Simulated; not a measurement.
# WC (Qusongite, P-6m2): a volume series of phonon spectra, part 2 of 4

Wanted: mode Grüneisen parameters of WC (Qusongite) and a free-energy fit over volumes.

DFT PBEsol, scalar-relativistic, plane waves, PAW; PAW set soft_1.

So far. Step 2 (Probe on a coarse mesh): The start is under -3.2 GPa at this level and looks like a metal on this mesh. Step 4 (Tight relaxation): The residual pressure is -1.4e-4 GPa, small enough for phonons.

**5. Lattice dynamics at this volume, V/V0 1**

The same q-mesh and k-mesh are kept at every volume, so that much of their error can cancel in the differences.

input.yaml

```yaml
crystal:
  lattice:
    - [2.8985955519, 0.0, 0.0]
    - [-1.449297776, 2.5102573832, 0.0]
    - [0.0, 0.0, 2.8280967183]
  atoms:
    - { symbol: W, position: [0.0, 0.0, 0.0] }
    - { symbol: C, position: [0.6666666667, 0.3333333333, 0.5] }
kpoints:
  mp_grid: { grid: [18, 18, 16] }
hamiltonian:
  xc: pbesol
  pseudopotentials: { kind: paw, paw: { folder: soft_1 }, xc_functional: pbe }
scf:
  occupations: { method: methfessel_paxton, width: 0.2 }
  lower_state_search: "off"
output:
  eigenvalues: true
phonons:
  method: dfpt
  qmesh: [3, 3, 4]
  temperatures: { t_max: 1000, t_step: 50 }
  qpath:
    path:
      - [[0.0, 0.0, 0.0], [0.5, 0.0, 0.0], [0.33333333, 0.33333333, 0.0], [0.0, 0.0, 0.0], [0.0, 0.0, 0.5], [0.5, 0.0, 0.5], [0.33333333, 0.33333333, 0.5], [0.0, 0.0, 0.5]]
      - [[0.5, 0.0, 0.5], [0.5, 0.0, 0.0]]
      - [[0.33333333, 0.33333333, 0.0], [0.33333333, 0.33333333, 0.5]]
    npoints: 10
```

Started as:

```sh
$ dft run input.yaml --threads 18 --pin off --max-ram 92160MiB --backend cuda --events-out ev --progress --plain --runs-dir out --max-vram 78GiB
```

Numbers of over 12 decimals in the logs are rounded to 6 here.

What it wrote:

```text
Warning: phonons: the dynamical matrix that this run interpolates holds no multipole term above the dipole-dipole one, and a site of this crystal is no centre of inversion, so its interpolated transverse optical and acoustic branches and sound speeds can stay off near Gamma, and the density of states and the thermodynamics with them. What a run solves at a wave vector of phonons.qpoints, Gamma apart, where the deck admits one, is free of this, and under fd what a larger phonons.supercell samples
[...]
Crystal: 2 atoms, lattice volume = 20.578 Å³
Basis set: ecut = 420 eV, 405 PW (Γ), exchange–correlation on 40×40×40 points (8 copies of the dense FFT grid, shifted against one another)
Bands: 13, of which v1, the nominal top of the filled ones, is band 9 counted from 1 (8 counted from 0)
Symmetry: 12 space group operations
k-points: 333 of 5184 (time reversal used)
[...]
SCF iter   1: F=—  HF=-10505.938187 eV  |F-HF|=—  |Δ(HF+E_count)|=         —  Δρ=1.30e-1  dr2=4.66e0  ethr=3.10e-3  ⟨swp⟩=5.0  Hψ=22321  notcnv=0
[...]
SCF iter   2: F=—  HF=-10505.367210 eV  |F-HF|=—  |Δ(HF+E_count)|=   5.71e-1  S|Δr|=    0.00e0  Δρ=9.21e-2  dr2=2.42e0  ethr=3.10e-3  ⟨swp⟩=2.0  Hψ=8282  notcnv=0
[...]
SCF iter   9: F=-10504.746435 eV  HF=-10504.746435 eV  |F-HF|=1.82e-12  |Δ(HF+E_count)|=  1.46e-11  S|Δr|=    0.00e0  Δρ=5.35e-8  dr2=6.96e-13  ethr=1.00e-12  ⟨swp⟩=5.2  Hψ=16633  notcnv=0
SCF 1 converged in 9 iterations: F = -10504.746435 eV  dr2 = 6.96e-13
[...]
SCF iter   2: F=-10504.746435 eV  HF=-10504.746435 eV  |F-HF|=1.82e-12  |Δ(HF+E_count)|=  3.26e-10  S|Δr|=    0.00e0  Δρ=8.47e-8  dr2=1.66e-12  ethr=1.00e-12  ⟨swp⟩=5.3  Hψ=16042  notcnv=0
SCF 2 converged in 2 iterations: F = -10504.746435 eV  dr2 = 1.66e-12
phonons: the bands overlap, so this run is a metal and interpolates without the dipole-dipole term. If the crystal is really an insulator or semiconductor, its LO-TO splitting is missing
[...]
NSCF: frozen V_eff on 333 k-points, pencils in batches of 32, up to order 52
[...]
NSCF: frozen V_eff on 333 k-points
[...]
DFPT response loops at q = (0, 0, 0) (fractional): preconditioner auto → Kerker (q_TF=auto, 2.668 Å⁻¹) (partly filled bands, converged f_vac=0.000); β = 1.00, the filter's whole step (`scf.mixing.beta` (0.50) is not read by the response loops under this deck's `scf.mixing.preconditioner`; to damp them name `kerker` or `kerker_dos`, under which they read `scf.mixing.beta`, and type it under 1.00, their step now; both keys bind the ground state too); Anderson in place of MSR1; while a model of the screening serves, it and β = 1 on shorter waves in the place of filter and β
[...]
SCF converged after 9 iterations
[...]
Free energy (F): -10504.746435 eV
[...]
Internal energy: -10504.746303 eV  (E = F + TS)
E sigma→0 (E₀):  -10504.746402 eV
Entropy (-TS):   -0.000132 eV (-0.066 meV/atom)
Fermi energy:    20.493507 eV
[...]
--- Band table (eV; the first three rows and the last of 333) ---
  k-point 0: bands = [... 5 lower, 16.1148, 17.1185, 17.1185, 20.6109, 23.7593, 23.7593, 26.1834, 26.1834]
  k-point 1: bands = [... 5 lower, 16.0731, 17.1627, 17.1627, 20.5908, 23.4037, 23.4037, 26.4038, 26.4038]
  k-point 2: bands = [... 5 lower, 15.8978, 17.2920, 17.2920, 20.6210, 22.6562, 22.6562, 26.7182, 26.7182]
  k-point 332: bands = [... 5 lower, 13.1814, 15.0623, 18.9128, 19.8366, 24.9554, 27.0016, 28.2028, 29.6778]
--- Phonons (Γ-DFPT): 4 representative perturbations + reference (Σ response iterations 13) ---
  ASR residual: 3.952e-5 → 0.000e0 eV/Å²; symmetrization residual: 1.067e-9 eV/Å²
  ASR residual per site (eV/Å²): 3.95e-5 1.34e-5
  Γ frequencies (cm⁻¹): 0.00 0.00 0.00 592.24 616.28 616.28
--- Phonons (arbitrary-q DFPT): 9 irreducible q on the 3×3×4 mesh ---
  q = [0.0000, 0.0000, 0.0000] (star 1, of the zone-centre solve; hermiticity 1.19e-10, symmetrization 3.39e-11): 0.00 0.00 0.00 592.24 616.28 616.28
  q = [0.0000, 0.0000, 0.2500] (star 2, 4 solved perturbations in 3488 linear systems a pass and spin channel, the states on 592 of 5184 k-point pairs; hermiticity 2.62e-10, symmetrization 1.31e-10): 124.61 124.61 208.45 582.03 582.03 710.05
[...]
sum rule: each row above includes the acoustic sum rule's correction from the zone centre's row sums; it moved no ω² by more than (0.55 cm⁻¹)²
  mesh force constants: q→R imaginary residual 0.00e0; ASR residual 3.952e-5 → 0.000e0 eV/Å²; symmetrization residual 2.132e-14 eV/Å²
  interpolated dispersion: 93 rows × 6 modes
  density of states and harmonic sums: on the 24×24×24 q-mesh, interpolated from the force constants of a 3×3×4 supercell (no non-analytic term)
  largest difference from the sums on the solved wave vectors: F 1.63e-2 eV, S 2.35e-5 and C_V 7.16e-6 eV/K
  zero-point energy: 0.158780 eV/cell   skipped modes (ω ≤ 0): 3   left out of the sums: 3.62e-5 of the cell's modes: C_V's classical limit lies that fraction below 3 k_B per atom; for a crystal, a wire or a layer, F and S can be off by more, and a phonons.interpolated_qmesh denser along its periods is the remedy for the sampling
```

It took 7.5 s on 1 × NVIDIA GB200 with 18 threads of Arm Neoverse V2, shared host; peak memory 1.7 GiB.

Numbers from this step:

```
Γ frequencies                            : 0, 0, 0, 592.2, 616.3, 616.3 cm⁻¹ (negative: imaginary)
lowest frequency on the path             : 0 cm⁻¹
zero-point energy                        : 0.1588 eV/cell
point group                              : -6m2
highest frequency                        : 756.5 cm⁻¹
Debye temperature from the second moment : 897 K
```

No LO-TO term. The phonon branches at the labelled points (cm⁻¹):

| point | branch 1 | branch 2 | branch 3 | branch 4 | branch 5 | branch 6 |
| --- | --- | --- | --- | --- | --- | --- |
| Γ | 0 | 0 | 0 | 592 | 616 | 616 |
| halfway | 124 | 137 | 201 | 614 | 622 | 666 |
| M | 170 | 190 | 270 | 598 | 649 | 706 |
| halfway | 192 | 194 | 260 | 605 | 651 | 693 |
| K | 199 | 222 | 244 | 613 | 654 | 679 |
| halfway | 145 | 152 | 216 | 615 | 629 | 672 |
| Γ | 0 | 0 | 0 | 592 | 616 | 616 |
| halfway | 125 | 125 | 208 | 582 | 582 | 710 |
| A | 179 | 179 | 286 | 549 | 549 | 756 |
| halfway | 200 | 210 | 266 | 592 | 615 | 732 |
| L | 211 | 233 | 250 | 637 | 677 | 692 |
| halfway | 213 | 228 | 248 | 649 | 681 | 681 |
| H | 220 | 220 | 246 | 661 | 668 | 687 |
| halfway | 205 | 214 | 262 | 606 | 629 | 722 |
| A | 179 | 179 | 286 | 549 | 549 | 756 |
| jump to L | 211 | 233 | 250 | 637 | 677 | 692 |
| halfway | 192 | 224 | 252 | 616 | 637 | 714 |
| M | 170 | 190 | 270 | 598 | 649 | 706 |
| jump to K | 199 | 222 | 244 | 613 | 654 | 679 |
| halfway | 220 | 226 | 231 | 656 | 656 | 661 |
| H | 220 | 220 | 246 | 661 | 668 | 687 |

The phonon branches as a text plot (rows in cm⁻¹):

```
    741 |                      *******           ****
    709 |     ****                    **        *    ******
    678 |   **    ******      *        *********     *     ** ***
    646 |  * ********** **   *        * ********     ************
    615 |*********************       ***        **    ******
    583 |**                *  **    **           **
    552 |                       ****               **
    520 |
    489 |
    457 |
    426 |
    394 |
    362 |
    331 |
    299 |                         *                 *
    268 |     *****             ** *****        ****    ***
    236 |    *     ****        *      **********     ***   ******
    205 |   *   ****** *            ***************  ************
    173 |  * *****    * *     * ****               **   ***
    142 |   **         ***   * *
    110 |  **           ***   *
     79 | *              **  *
     47 |**                 *
     16 |*                 **
         Γ     M   K       Γ     A      L   H      A|L   M|K    H
```

Tetrahedra on 24 24 24, mean over bins of 10 cm⁻¹. The phonon density of states by wavenumber; read off at these points:

| wavenumber (cm⁻¹) | phonon density of states (1/cm⁻¹/cell) |
| --- | --- |
| 5 | 0 |
| 35 | 1.9e-4 |
| 55 | 5.2e-4 |
| 85 | 0.0014 |
| 105 | 0.00239 |
| 135 | 0.00507 |
| 165 | 0.0122 |
| 185 | 0.0238 |
| 205 | 0.0352 |
| 215 | 0.0291 |
| 235 | 0.0165 |
| 245 | 0.0403 |
| 265 | 0.00819 |
| 285 | 4.4e-4 |
| 315 | 0 |
| 345 | 0 |
| 365 | 0 |
| 395 | 0 |
| 415 | 0 |
| 445 | 0 |
| 475 | 0 |
| 495 | 0 |
| 525 | 0 |
| 545 | 3.0e-5 |
| 575 | 0.00399 |
| 595 | 0.00926 |
| 615 | 0.0341 |
| 625 | 0.0200 |
| 645 | 0.0352 |
| 655 | 0.0219 |
| 675 | 0.0148 |
| 685 | 0.0217 |
| 705 | 0.0205 |
| 725 | 0.00409 |
| 755 | 9.4e-4 |

Harmonic. Thermo, by row:

| T (K) | F_vib (meV/atom) | S (J/mol-atom/K) | C_V (J/mol-atom/K) |
| --- | --- | --- | --- |
| 0 | 79.39 | 0 | 0 |
| 50 | 79.34 | 0.442 | 1.539 |
| 100 | 78.5 | 3.068 | 6.475 |
| 150 | 76.05 | 6.406 | 10.07 |
| 200 | 71.87 | 9.719 | 13.02 |
| 250 | 66 | 12.9 | 15.46 |
| 300 | 58.53 | 15.89 | 17.39 |
| 350 | 49.56 | 18.69 | 18.86 |
| 400 | 39.2 | 21.28 | 19.98 |
| 450 | 27.54 | 23.69 | 20.84 |
| 500 | 14.68 | 25.92 | 21.5 |
| 550 | 0.7 | 28 | 22.03 |
| 600 | -14.31 | 29.93 | 22.44 |
| 650 | -30.3 | 31.74 | 22.78 |
| 700 | -47.19 | 33.44 | 23.05 |
| 750 | -64.94 | 35.04 | 23.28 |
| 800 | -83.49 | 36.55 | 23.47 |
| 850 | -102.8 | 37.97 | 23.63 |
| 900 | -122.8 | 39.33 | 23.76 |
| 950 | -143.6 | 40.62 | 23.88 |
| 1000 | -164.9 | 41.84 | 23.98 |

The modes has structure finer than the step of the table below, so its rows give means over 25 cm⁻¹, whole bins alone (the curve runs from -10 to 789 cm⁻¹). Peaks (cm⁻¹: height): C 613.1: 0.0338, 643.2: 0.0318, 688.4: 0.0205; W 206.1: 0.0336, 246.3: 0.0338.

Phonopy on the run's constants, 21x21x19 mesh, Gaussian sigma 5.7 cm⁻¹. The modes by wavenumber; means over each step; values in 1/cm⁻¹/cell:

| wavenumber (cm⁻¹) | C | W |
| --- | --- | --- |
| 25 | 6.4e-6 | 1.0e-4 |
| 50 | 2.6e-5 | 4.3e-4 |
| 75 | 6.1e-5 | 0.00102 |
| 100 | 1.1e-4 | 0.00205 |
| 125 | 1.8e-4 | 0.00390 |
| 150 | 2.7e-4 | 0.00772 |
| 175 | 3.8e-4 | 0.0177 |
| 200 | 3.4e-4 | 0.0307 |
| 225 | 2.5e-4 | 0.0250 |
| 250 | 1.9e-4 | 0.0254 |
| 275 | 2.6e-5 | 0.00404 |
| 300 | 0 | 6.8e-5 |
| 325 | 0 | 0 |
| 350 | 0 | 0 |
| 375 | 0 | 0 |
| 400 | 0 | 0 |
| 425 | 0 | 0 |
| 450 | 0 | 0 |
| 475 | 0 | 0 |
| 500 | 0 | 0 |
| 525 | 1.9e-6 | 0 |
| 550 | 9.1e-4 | 3.8e-6 |
| 575 | 0.00417 | 6.2e-5 |
| 600 | 0.0201 | 5.2e-4 |
| 625 | 0.0255 | 5.5e-4 |
| 650 | 0.0257 | 3.7e-4 |
| 675 | 0.0166 | 1.4e-4 |
| 700 | 0.0182 | 1.3e-4 |
| 725 | 0.00526 | 4.9e-5 |
| 750 | 0.00173 | 1.1e-5 |
| 775 | 3.6e-5 | 0 |

No LO-TO term. Modes at Γ, with each element's share of the kinetic energy:

| mode | frequency (cm⁻¹) | symmetry | W % | C % |
| --- | --- | --- | --- | --- |
| 1 | 0.0 | - | 94 | 6 |
| 2 | 0.0 | - | 94 | 6 |
| 3 | 0.0 | - | 94 | 6 |
| 4 | 592.2 | A2'' | 6 | 94 |
| 5 | 616.3 | E' | 6 | 94 |
| 6 | 616.3 | E' | 6 | 94 |

Displacements in mode 4 (592.2 cm⁻¹), the largest set to 1:
```
W1   0.00  0.00 -0.07
C2   0.00  0.00  1.00
```

Displacements in mode 6 (616.3 cm⁻¹), the largest set to 1:
```
W1  -0.07  0.00  0.00
C2   1.00  0.00  0.00
```

No mode is imaginary beyond numerical noise at the solved wavevectors.

**6. A cell at another volume, V/V0 1.015**

Each volume of the series is relaxed in shape and positions, since modes respond to internal strain as well.

input.yaml, the sections that differ from step 5:

```yaml
crystal:
  lattice:
    - [2.9130166626, 0.0, 0.0]
    - [-1.4565083313, 2.5227464315, 0.0]
    - [0.0, 0.0, 2.8421670828]
  atoms:
    - { symbol: W, position: [0.0, 0.0, 0.0] }
    - { symbol: C, position: [0.6666666667, 0.3333333333, 0.5] }
output:
  forces: true
  stress: true
  eigenvalues: true
relax:
  adjacent_minimum: "off"
  f_tol: 0.001
  max_steps: 60
  cell: { stress_tol: 0.01, fix: [volume] }
# kpoints, hamiltonian, scf: as in step 5
# phonons: removed
```

What it wrote:

```text
[...]
Crystal: 2 atoms, lattice volume = 20.887 Å³
Basis set: ecut = 420 eV, 405 PW (Γ), exchange–correlation on 40×40×40 points (8 copies of the dense FFT grid, shifted against one another)
Bands: 13, of which v1, the nominal top of the filled ones, is band 9 counted from 1 (8 counted from 0)
Symmetry: 12 space group operations
[...]
k-point 332: bands = [... 5 lower, 12.9567, 14.7673, 18.5573, 19.4989, 24.5143, 26.4838, 27.6979, 29.1670]
--- Relaxed structure (3 steps of the walk, 2 accepted, 1 SCFs on fresh bases) ---
[...]
cell:  # Å, volume = 20.8865 Å³
    - [2.914302, 0, 0.0]
    - [-1.457151, 2.523860, 0]
    - [0.0, 0, 2.839661]
  atoms:
    - { symbol: W, position: [-3.700743415524894e-17, 0, 0] }
    - { symbol: C, position: [0.666667, 0.333333, 0.500000] }
[key lines of the parts left out:]
SCF converged after 4 iterations
Free energy (F): -10504.740707 eV
Fermi energy:    20.140322 eV
P = ⅓ Tr σ = -5.8651 GPa (-58.651 kbar)
```

The job ended after 4.5 s (1 × NVIDIA GB200 with 18 threads; peak memory 1 GiB; 29 s of CPU time).

Little changed from the start: no atom moved by 0.005 Å and no cell edge by 0.1 %.

**7. Phonons, V/V0 1.015**

The same q-mesh and k-mesh are kept at every volume, so that much of their error can cancel in the differences.

input.yaml, the sections that differ from step 6:

```yaml
crystal:
  lattice:
    - [2.9143020089, 0.0, 0.0]
    - [-1.4571510045, 2.523859574, 0.0]
    - [0.0, 0.0, 2.839660573]
  atoms:
    - { symbol: W, position: [0.0, 0.0, 0.0] }
    - { symbol: C, position: [0.6666666667, 0.3333333333, 0.5] }
output:
  eigenvalues: true
phonons:
  method: dfpt
  qmesh: [3, 3, 4]
  temperatures: { t_max: 1000, t_step: 50 }
  qpath:
    path:
      - [[0.0, 0.0, 0.0], [0.5, 0.0, 0.0], [0.33333333, 0.33333333, 0.0], [0.0, 0.0, 0.0], [0.0, 0.0, 0.5], [0.5, 0.0, 0.5], [0.33333333, 0.33333333, 0.5], [0.0, 0.0, 0.5]]
      - [[0.5, 0.0, 0.5], [0.5, 0.0, 0.0]]
      - [[0.33333333, 0.33333333, 0.0], [0.33333333, 0.33333333, 0.5]]
    npoints: 10
# kpoints, hamiltonian, scf: as in step 6
# relax: removed
```

What it wrote:

```text
[...]
Crystal: 2 atoms, lattice volume = 20.887 Å³
Basis set: ecut = 420 eV, 405 PW (Γ), exchange–correlation on 40×40×40 points (8 copies of the dense FFT grid, shifted against one another)
Bands: 13, of which v1, the nominal top of the filled ones, is band 9 counted from 1 (8 counted from 0)
Symmetry: 12 space group operations
k-points: 333 of 5184 (time reversal used)
[...]
k-point 332: bands = [... 5 lower, 12.9567, 14.7673, 18.5573, 19.4989, 24.5143, 26.4838, 27.6979, 29.1670]
[...]
ASR residual: 6.673e-5 → 0.000e0 eV/Å²; symmetrization residual: 1.054e-9 eV/Å²
  ASR residual per site (eV/Å²): 6.67e-5 8.68e-6
  Γ frequencies (cm⁻¹): 0.00 0.00 0.00 572.54 601.77 601.77
--- Phonons (arbitrary-q DFPT): 9 irreducible q on the 3×3×4 mesh ---
[...]
interpolated dispersion: 93 rows × 6 modes
[...]
[key lines of the parts left out:]
SCF converged after 9 iterations
Free energy (F): -10504.740707 eV
Fermi energy:    20.140322 eV
```

The job ended after 7.4 s (1 × NVIDIA GB200 with 18 threads; peak memory 1.8 GiB).

No mode is imaginary beyond numerical noise at the solved wavevectors. The highest zone-centre mode (no LO–TO term) moved by -2.4 % for a volume change of +1.5 %.

**8. A cell at another volume, V/V0 0.985**

The volume is fixed at the new value while shape and atoms relax, so that only the volume differs between members of the series.

The cell differs from the one that the last finished run ended in (a 2.914 → 2.884 Å, b 2.914 → 2.884 Å, c 2.840 → 2.814 Å).

input.yaml, the sections that differ from step 7:

```yaml
crystal:
  lattice:
    - [2.8840294992, 0.0, 0.0]
    - [-1.4420147496, 2.4976428116, 0.0]
    - [0.0, 0.0, 2.8138849372]
  atoms:
    - { symbol: W, position: [0.0, 0.0, 0.0] }
    - { symbol: C, position: [0.6666666667, 0.3333333333, 0.5] }
output:
  forces: true
  stress: true
  eigenvalues: true
relax:
  adjacent_minimum: "off"
  f_tol: 0.001
  max_steps: 60
  cell: { stress_tol: 0.01, fix: [volume] }
# kpoints, hamiltonian, scf: as in step 7
# phonons: removed
```

What it wrote:

```text
[...]
Crystal: 2 atoms, lattice volume = 20.269 Å³
Basis set: ecut = 420 eV, 405 PW (Γ), exchange–correlation on 40×40×40 points (8 copies of the dense FFT grid, shifted against one another)
Bands: 13, of which v1, the nominal top of the filled ones, is band 9 counted from 1 (8 counted from 0)
Symmetry: 12 space group operations
[...]
k-point 332: bands = [... 5 lower, 13.4120, 15.3668, 19.2798, 20.1843, 25.4090, 27.5347, 28.7223, 30.2034]
--- Relaxed structure (3 steps of the walk, 2 accepted, 1 SCFs on fresh bases) ---
[...]
cell:  # Å, volume = 20.2692 Å³
    - [2.882760, 0, 0.0]
    - [-1.441380, 2.496543, 0.0]
    - [0.0, 0.0, 2.816364]
  atoms:
    - { symbol: W, position: [-3.700743415524894e-17, 0, 0.0] }
    - { symbol: C, position: [0.666667, 0.333333, 0.5] }
[key lines of the parts left out:]
SCF converged after 4 iterations
Free energy (F): -10504.740402 eV
Fermi energy:    20.857305 eV
P = ⅓ Tr σ = 6.3441 GPa (63.441 kbar)
```

Elapsed: 4.6 s, on 1 × NVIDIA GB200 with 18 threads; peak memory 1 GiB; 29 s of CPU time.

Little changed from the start: no atom moved by 0.005 Å and no cell edge by 0.1 %.

**9. Phonons, V/V0 0.985**

The same q-mesh and k-mesh are kept at every volume, so that much of their error can cancel in the differences.

input.yaml, the sections that differ from step 8:

```yaml
crystal:
  lattice:
    - [2.88276, 0.0, 0.0]
    - [-1.44138, 2.496543393, 0.0]
    - [0.0, 0.0, 2.8163638195]
  atoms:
    - { symbol: W, position: [0.0, 0.0, 0.0] }
    - { symbol: C, position: [0.6666666667, 0.3333333333, 0.5] }
output:
  eigenvalues: true
phonons:
  method: dfpt
  qmesh: [3, 3, 4]
  temperatures: { t_max: 1000, t_step: 50 }
  qpath:
    path:
      - [[0.0, 0.0, 0.0], [0.5, 0.0, 0.0], [0.33333333, 0.33333333, 0.0], [0.0, 0.0, 0.0], [0.0, 0.0, 0.5], [0.5, 0.0, 0.5], [0.33333333, 0.33333333, 0.5], [0.0, 0.0, 0.5]]
      - [[0.5, 0.0, 0.5], [0.5, 0.0, 0.0]]
      - [[0.33333333, 0.33333333, 0.0], [0.33333333, 0.33333333, 0.5]]
    npoints: 10
# kpoints, hamiltonian, scf: as in step 8
# relax: removed
```

What it wrote:

```text
[...]
Crystal: 2 atoms, lattice volume = 20.269 Å³
Basis set: ecut = 420 eV, 405 PW (Γ), exchange–correlation on 40×40×40 points (8 copies of the dense FFT grid, shifted against one another)
Bands: 13, of which v1, the nominal top of the filled ones, is band 9 counted from 1 (8 counted from 0)
Symmetry: 12 space group operations
k-points: 333 of 5184 (time reversal used)
[...]
k-point 332: bands = [... 5 lower, 13.4120, 15.3668, 19.2798, 20.1843, 25.4090, 27.5347, 28.7223, 30.2034]
[...]
ASR residual: 1.424e-5 → 0.000e0 eV/Å²; symmetrization residual: 7.813e-11 eV/Å²
  ASR residual per site (eV/Å²): 1.42e-5 9.51e-6
  Γ frequencies (cm⁻¹): 0.00 0.00 0.00 612.25 631.24 631.24
--- Phonons (arbitrary-q DFPT): 9 irreducible q on the 3×3×4 mesh ---
[...]
interpolated dispersion: 93 rows × 6 modes
[...]
[key lines of the parts left out:]
SCF converged after 9 iterations
Free energy (F): -10504.740402 eV
Fermi energy:    20.857305 eV
```

Wall time 8.5 s (1 × NVIDIA GB200 with 18 threads); peak memory 1.7 GiB.

No mode is imaginary beyond numerical noise at the solved wavevectors. The highest zone-centre mode (no LO–TO term) moved by +2.4 % for a volume change of -1.5 %.

[end of part 2 of 4]

[Logs are printed without paths, hosts, clocks, repeated set-up lines and the standing remarks that a program may print on its own settings, such as how far it seeks lower states.]

[Hosts, paths, dates, database ids (printed as entryN), source tags and the programs' standing remarks are cut or masked in the printed files.]

[A step with changed settings may run another functional than the one named; its input shows which.]

[Of the runs on displaced cells, only some may be shown.]
